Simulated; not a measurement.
# Na on Ag(111): change of the work function, part 4 of 5

How does Na on the fcc site change the work function of Ag(111) as the layer fills?

Plane-wave DFT, LDA, built-in PAW.

So far, work function, upper face (eV): step 2 (the clean slab) 4.82; step 3 (37 atoms, coverage 0.111 ML, cell 3x3) 3.01; step 4 (17 atoms, coverage 0.25 ML, cell 2x2) 2.09.

## Step 6: The slab at 0.25 ML, atoms frozen

This step: plane-wave DFT, LDA, built-in PAW.

To see where the charge goes, the covered slab, the bare substrate and the adsorbate layer are each run at the same frozen positions and on the same grid.

input.yaml

```yaml
crystal:
  lattice:
    - [5.7841334702, 1.0e-10, 0.0]
    - [2.892066735, 5.0092065241, 0.0]
    - [0.0, 0.0, 27.6332803852]
  atoms:
    - { symbol: Ag, position: [0.0, 0.0, 0.3256942308] }
    - { symbol: Ag, position: [0.1666666667, 0.1666666667, 0.411147806] }
    - { symbol: Ag, position: [0.334168407, 0.334168407, 0.4921706639] }
    - { symbol: Ag, position: [-0.0018068497, -0.0018068497, 0.5729238845] }
    - { symbol: Ag, position: [0.0, 0.5, 0.3256942308] }
    - { symbol: Ag, position: [0.1666666667, 0.6666666667, 0.411147806] }
    - { symbol: Ag, position: [0.334168407, 0.831663186, 0.4921706639] }
    - { symbol: Ag, position: [-0.0018068497, 0.5036136994, 0.5729238845] }
    - { symbol: Ag, position: [0.5, 0.0, 0.3256942308] }
    - { symbol: Ag, position: [0.6666666667, 0.1666666667, 0.411147806] }
    - { symbol: Ag, position: [0.831663186, 0.334168407, 0.4921706639] }
    - { symbol: Ag, position: [0.5036136994, -0.0018068497, 0.5729238845] }
    - { symbol: Ag, position: [0.5, 0.5, 0.3256942308] }
    - { symbol: Ag, position: [0.6666666667, 0.6666666667, 0.411147806] }
    - { symbol: Ag, position: [0.8333333333, 0.8333333333, 0.4914930473] }
    - { symbol: Ag, position: [0.5, 0.5, 0.575574224] }
    - { symbol: Na, position: [0.1666666667, 0.1666666667, 0.6565309672] }
kpoints:
  mp_grid: { grid: [6, 6, 1] }
hamiltonian:
  xc: lda
scf:
  occupations: { method: fermi_dirac, width: 0.1 }
  convergence: { dr2_threshold: 1.0e-08 }
efield:
  axis: 3
  dipole_correction: true
  ramp_position: 0.97
  ramp_width: 0.06
output:
  write_potential: true
  write_density: true
  volumetric_format: npy
```

Command:

```
dft run input.yaml --threads 4 --pin off --max-ram 12288MiB --backend cpu --events-out ev --progress --plain --runs-dir out
```

Numbers of over 12 decimals in the logs are rounded to 6 here.

Output:

```text
[...]
Crystal: 17 atoms, lattice volume = 800.644 Å³
Basis set: ecut = 420 eV, 15669 PW (Γ)
Bands: 188, of which v1, the nominal top of the filled ones, is band 157 counted from 1 (156 counted from 0)
Symmetry: 6 space group operations
[...]
k-points: 7 of 36 (time reversal used)
[...]
SCF iter   1: F=—  HF=-120793.420054 eV  |F-HF|=—  |Δ(HF+E_count)|=         —  Δρ=7.82e-3  dr2=8.18e-1  ethr=1.77e-3  p=0.415 e·Å  D=9.37e-2 V/Å  ΔV_dip=-2.59 eV  dr2_dipole=7.68e-2  V_vac-E_F(+/−)=2.06/4.65 eV  ⟨swp⟩=6.7  Hψ=5235  notcnv=0  defer=60
[...]
SCF iter  10: F=-120793.274991 eV  HF=-120793.274991 eV  |F-HF|=5.36e-9  |Δ(HF+E_count)|=   3.46e-8  Δρ=6.90e-7  dr2=8.05e-9  ethr=3.19e-12  p=0.429 e·Å  D=9.69e-2 V/Å  ΔV_dip=-2.68 eV  dr2_dipole=2.36e-9  V_vac-E_F(+/−)=2.09/4.77 eV  ⟨swp⟩=13.0  Hψ=6290  notcnv=0
SCF 1 converged in 10 iterations: F = -120793.274991 eV  dr2 = 8.05e-9
[...]
SCF converged after 10 iterations
Free energy (F): -120793.274991 eV
[...]
Internal energy: -120793.095545 eV  (E = F + TS)
E sigma→0 (E₀):  -120793.185268 eV
Entropy (-TS):   -0.179446 eV (-10.556 meV/atom)
Fermi energy:    3.823898 eV
Dipole field:    D = 0.096842 V/Å  (p = 0.428490 e·Å, saw-weighted, corrected)
Work function:   Φ+ = 2.0901 eV   Φ− = 4.7662 eV
[...]
--- Band table (eV; the first three rows and the last of 7) ---
  k-point 0: bands = [... 153 lower, 3.6756, 3.6761, 3.6761, 4.4930, 4.5261, 4.5261, 4.7896, 4.9927, ... 27 higher]
  k-point 1: bands = [... 153 lower, 3.0439, 3.5009, 3.5046, 3.9690, 4.2077, 4.2236, 4.4500, 5.0064, ... 27 higher]
  k-point 2: bands = [... 153 lower, 3.1571, 3.3032, 3.3459, 3.3541, 4.0881, 4.0881, 4.7468, 5.3529, ... 27 higher]
  k-point 6: bands = [... 153 lower, 1.2436, 2.6832, 2.7562, 2.7720, 4.6470, 4.8325, 4.8902, 5.8932, ... 27 higher]
```

The job ended after 46 s (4 threads of Arm Neoverse V2, shared host; peak memory 3.1 GiB).

Numbers from this step:

```
work function, lower face      : 4.766 eV
dipole along the normal        : 0.4285 e·Å
step between the vacuum levels : -2.676 eV
```

The work function of the upper face is 2.09 eV.

## Step 7: The substrate of the 0.25 ML cell alone

System of this step: Na/Ag(111), substrate alone, atoms held. The cell holds 16 atoms: 16 Ag. Its edges and angles: a = 5.784 Å, b = 5.784 Å, c = 27.633 Å, α = 90.0°, β = 90.0°, γ = 60.0°. Vacuum lies along c.

The second part, atoms unmoved.

input.yaml: that of step 6 with these lines changed.

```diff
@@ -22,3 +22,2 @@
     - { symbol: Ag, position: [0.5, 0.5, 0.575574224] }
-    - { symbol: Na, position: [0.1666666667, 0.1666666667, 0.6565309672] }
 kpoints:
```

Output:

```text
[...]
Crystal: 16 atoms, lattice volume = 800.644 Å³
Basis set: ecut = 420 eV, 15669 PW (Γ)
Bands: 183, of which v1, the nominal top of the filled ones, is band 152 counted from 1 (151 counted from 0)
Symmetry: 6 space group operations
[...]
k-points: 7 of 36 (time reversal used)
[...]
SCF iter   1: F=—  HF=-119326.106128 eV  |F-HF|=—  |Δ(HF+E_count)|=         —  Δρ=7.37e-3  dr2=4.57e-1  ethr=1.77e-3  p=0.001 e·Å  D=2.69e-4 V/Å  ΔV_dip=-0.01 eV  dr2_dipole=2.06e-3  V_vac-E_F(+/−)=4.77/4.78 eV  ⟨swp⟩=6.7  Hψ=5179  notcnv=0  defer=69
[...]
SCF iter   9: F=-119326.004300 eV  HF=-119326.004300 eV  |F-HF|=8.44e-10  |Δ(HF+E_count)|=   2.11e-9  Δρ=4.43e-7  dr2=1.74e-9  ethr=3.29e-12  p=0.007 e·Å  D=1.66e-3 V/Å  ΔV_dip=-0.05 eV  dr2_dipole=1.40e-11  V_vac-E_F(+/−)=4.83/4.87 eV  ⟨swp⟩=15.6  Hψ=4837  notcnv=0
SCF 1 converged in 9 iterations: F = -119326.004300 eV  dr2 = 1.74e-9
[...]
SCF converged after 9 iterations
Free energy (F): -119326.004300 eV
[...]
Internal energy: -119325.896544 eV  (E = F + TS)
E sigma→0 (E₀):  -119325.950422 eV
Entropy (-TS):   -0.107756 eV (-6.735 meV/atom)
Fermi energy:    2.610574 eV
Dipole field:    D = 0.001659 V/Å  (p = 0.007340 e·Å, saw-weighted, corrected)
Work function:   Φ+ = 4.8291 eV   Φ− = 4.8749 eV
[...]
--- Band table (eV; the first three rows and the last of 7) ---
  k-point 0: bands = [... 148 lower, 2.5844, 2.5844, 2.5886, 2.9258, 3.4442, 3.4442, 3.4485, 3.9387, ... 27 higher]
  k-point 1: bands = [... 148 lower, 1.9594, 1.9817, 2.3995, 2.3999, 3.1517, 3.1572, 3.3385, 3.4720, ... 27 higher]
  k-point 2: bands = [... 148 lower, 0.5128, 2.2306, 2.2341, 2.2367, 2.6547, 3.0375, 3.0455, 4.3377, ... 27 higher]
  k-point 6: bands = [... 148 lower, 0.1720, 0.1756, 1.7766, 1.7821, 1.8073, 4.1043, 4.1182, 4.1321, ... 27 higher]
```

The job ended after 42 s (4 threads; peak memory 3 GiB; 2.7 min of CPU time).

This step gave:

- energy at zero smearing: -119325.9504 eV
- work function, upper face: 4.829 eV
- work function, lower face: 4.875 eV
- dipole along the normal: 0.007340 e·Å
- step between the vacuum levels: -0.04582 eV

The work function of the upper face is 4.83 eV.

## Step 8: The adsorbate layer of the 0.25 ML cell alone

System of this step: Na/Ag(111), adsorbate layer alone, atoms held. The cell holds 1 atom: 1 Na. Its edges and angles: a = 5.784 Å, b = 5.784 Å, c = 27.633 Å, α = 90.0°, β = 90.0°, γ = 60.0°. Vacuum lies along c.

The third part; a free layer of atoms may carry a moment, so spin is on.

input.yaml, the sections that differ from step 7:

```yaml
crystal:
  lattice:
    - [5.7841334702, 1.0e-10, 0.0]
    - [2.892066735, 5.0092065241, 0.0]
    - [0.0, 0.0, 27.6332803852]
  atoms:
    - { symbol: Na, position: [0.1666666667, 0.1666666667, 0.6565309672], spin: 1.0 }
magnetization:
  spin_polarized: true
# kpoints, hamiltonian, scf, efield, output: as in step 7
```

Output:

```text
[...]
Crystal: 1 atoms, lattice volume = 800.644 Å³
Basis set: ecut = 420 eV, 15669 PW (Γ)
Bands: 9, of which v1, the nominal top of the filled ones, is band 5 counted from 1 (4 counted from 0)
Symmetry: 12 space group operations
k-points: 7 of 36
[...]
Starting moments: Σ|m| = 1 μB on 1 of 1 site
[...]
SCF iter   1: F=—  HF=-1465.240777 eV  |F-HF|=—  |Δ(HF+E_count)|=         —  Δρ=1.59e-2 (↑1.59e-2 ↓1.44e-2)  dr2=2.70e-2  dr2_m=1.68e0  M=0.092 μB ∫|m|=0.118 μB  β_m=0.30  ethr=3.05e-4  p=0.000 e·Å  D=4.64e-8 V/Å  ΔV_dip=-0.00 eV  dr2_dipole=4.12e-12  V_vac-E_F(+/−)=2.92/2.92 eV  ⟨swp⟩=1.0  Hψ=1354  notcnv=0
[...]
spin=Collinear: Resta preconditioning applied to the charge; magnetization (m = ρ↑ − ρ↓) channel mixes plain (no charge-response kernel on spin).
SCF iter   2: F=—  HF=-1465.418907 eV  |F-HF|=—  |Δ(HF+E_count)|=   1.78e-1  Δρ=1.11e-2 (↑1.11e-2 ↓1.05e-2)  dr2=1.08e-2  dr2_m=8.55e-1  M=0.076 μB ∫|m|=0.093 μB  β_m=0.30  ethr=3.00e-4  p=0.000 e·Å  D=4.59e-7 V/Å  ΔV_dip=-0.00 eV  dr2_dipole=2.28e-14  V_vac-E_F(+/−)=2.94/2.94 eV  ⟨swp⟩=1.6  Hψ=175  notcnv=0  κ⁻¹=1.0e0(r=1)
[...]
SCF iter   7: F=—  HF=-1465.600943 eV  |F-HF|=—  |Δ(HF+E_count)|=   6.17e-3  Δρ=1.99e-3 (↑1.99e-3 ↓1.99e-3)  dr2=3.04e-8  dr2_m=2.91e-2  M=0.028 μB ∫|m|=0.031 μB  β_m=0.36  ethr=1.11e-10  p=0.000 e·Å  D=5.21e-7 V/Å  ΔV_dip=-0.00 eV  dr2_dipole=1.00e-15  V_vac-E_F(+/−)=2.96/2.96 eV  ⟨swp⟩=11.5  Hψ=814  notcnv=0
[...]
spin-set hold released at iteration 7 (site moments contracting): the magnetisation degrees of freedom join the quasi-Newton model from the next iteration; the mixer history was flushed
SCF iter   8: F=—  HF=-1465.604321 eV  |F-HF|=—  |Δ(HF+E_count)|=   3.38e-3  Δρ=1.30e-3 (↑1.29e-3 ↓1.30e-3)  dr2=3.79e-8  dr2_m=1.23e-2  M=0.023 μB ∫|m|=0.025 μB  β_m=0.64  ethr=3.38e-10  p=0.000 e·Å  D=5.16e-7 V/Å  ΔV_dip=-0.00 eV  dr2_dipole=3.16e-15  V_vac-E_F(+/−)=2.96/2.96 eV  ⟨swp⟩=3.6  Hψ=274  notcnv=0  κ⁻¹=1.0e0(r=1)
density mixer auto → broyden: gapped, with many states about μ (density of states about μ 0.96 of a free-electron gas's, 28 screened modes)
SCF iter   9: F=—  HF=-1465.607205 eV  |F-HF|=—  |Δ(HF+E_count)|=   2.88e-3  Δρ=2.19e-5 (↑2.19e-5 ↓2.18e-5)  dr2=2.34e-8  dr2_m=3.50e-6  M=0.008 μB ∫|m|=0.009 μB  β_m=0.58  ethr=3.38e-10  p=0.000 e·Å  D=4.89e-7 V/Å  ΔV_dip=-0.00 eV  dr2_dipole=2.14e-15  V_vac-E_F(+/−)=2.96/2.96 eV  ⟨swp⟩=4.0  Hψ=280  notcnv=0  κ⁻¹=3.2e-5(r=2)
[...]
SCF iter  15: F=-1465.607530 eV  HF=-1465.607530 eV  |F-HF|=8.64e-12  |Δ(HF+E_count)|=  1.73e-10  Δρ=3.86e-9 (↑2.68e-9 ↓3.86e-9)  dr2=1.98e-13  dr2_m=3.21e-14  M=0.000 μB ∫|m|=0.000 μB  ethr=1.00e-12  p=0.000 e·Å  D=5.04e-7 V/Å  ΔV_dip=-0.00 eV  dr2_dipole=6.64e-20  V_vac-E_F(+/−)=2.96/2.96 eV  ⟨swp⟩=1.0  Hψ=319  notcnv=0
SCF 1 converged in 15 iterations: F = -1465.607530 eV  dr2 = 1.98e-13
[...]
WARN: the starting moments were not kept: the SCF closed with an absolute magnetisation of 5.3e-7 μB, where they sum to 1 μB in size (1 site). That is at most 0.1 of that sum. Measured as dr2_m measures the in/out step, that magnetisation stands 5.7e-14 eV from none, at or under the dr2_threshold of 1.0e-8 eV: it is no larger than a step whose dr2_m would equal this threshold. The system may hold no moment; this SCF  [...]
this state was not tested for a lower state beside it, because the mixer in use, unlike msr1, does not test its closes by its own steps (another_mixer; see scf.mixing.algorithm and scf.lower_state_search)
SCF converged after 15 iterations
Magnetization: 0.0000 μB (4.5000 up, 4.5000 down)
Absolute magnetization: 0.0000 μB (∫|ρ↑−ρ↓|, with the PAW one-centre terms)
[...]
Per-site moments (μB) at R_I (Å): [(3.6594451805766096e-7, 2.385955)]
Free energy (F): -1465.607530 eV
[...]
Internal energy: -1465.565717 eV  (E = F + TS)
E sigma→0 (E₀):  -1465.586623 eV
Entropy (-TS):   -0.041813 eV (-41.813 meV/atom)
Fermi energy:    -2.688258 eV
Dipole field:    D = 0.000001 V/Å  (p = 0.000002 e·Å, saw-weighted, corrected)
Work function:   Φ+ = 2.9629 eV   Φ− = 2.9629 eV
[...]
--- Band table (eV; the first three rows and the last of 14) ---
[...]
```

It took 10 s on 4 threads; peak memory 0.8 GiB; 31 s of CPU time.

This step gave:

```yaml
energy_at_zero_smearing: -1465.5866 eV
work_function_upper_face: 2.963 eV
dipole_along_the_normal: 2.23e-6 e·Å
```

At this spacing and smearing the free layer keeps no moment.

## Step 9: Where the charge went at 0.25 ML

This step: plane-wave DFT, LDA, built-in PAW; density difference on adsorption.

The densities of the parts are taken from that of the whole and averaged over planes; the first moment of what is left gives the step in the potential.

Numbers from this step:

```yaml
largest_charge_moved: 0.007520 e/Å²
potential_step_from_the_moved_charge: -2.632 eV
```

Planar mean, whole system less its parts. The electron density difference by z:

```csv
z (Å),electron density difference (e/Å³)
5,-8.9e-7
6,-8.9e-6
7,-5.0e-5
8,-2.6e-5
9,1.6e-4
10,-1.0e-4
11,-1.2e-6
12,6.1e-5
13,-1.6e-4
14,1.8e-4
15,-0.00184
16,-0.00141
17,0.0104
18,-1.9e-4
19,-0.00395
20,-0.00222
21,-5.7e-4
22,-1.0e-4
23,-1.5e-5
24,-1.6e-6
25,-8.1e-8
```

Planar mean, whole system less its parts. Electrons moved below z against z:

z (Å), electrons moved below z (e/Å²) and a bar from the least value:
```
        5    0.00000 ######
        6    0.00000 ######
        7   -0.00003 ######
        8   -0.00009 ######
        9    0.00000 ######
       10    0.00001 ######
       11   -0.00005 ######
       12   -0.00005 ######
       13   -0.00008 ######
       14   -0.00009 ######
       15    0.00005 ######
       16   -0.00192 
       17    0.00313 ################
       18    0.00749 ##############################
       19    0.00467 #####################
       20    0.00143 ###########
       21    0.00029 #######
       22    0.00004 ######
       23    0.00001 ######
       24    0.00000 ######
```

(Continued in part 5 of 5.)

[Logs are printed without paths, hosts, clocks, repeated set-up lines and the standing remarks that a program may print on its own settings, such as how far it seeks lower states.]

[Hosts, paths, dates, database ids (printed as entryN), source tags and the programs' standing remarks are cut or masked in the printed files.]

[Maps of the electrostatic potential energy from the program leave out the sawtooth potential of an applied field or a dipole correction, so their vacuum need not be flat; planar profiles and work functions include it.]
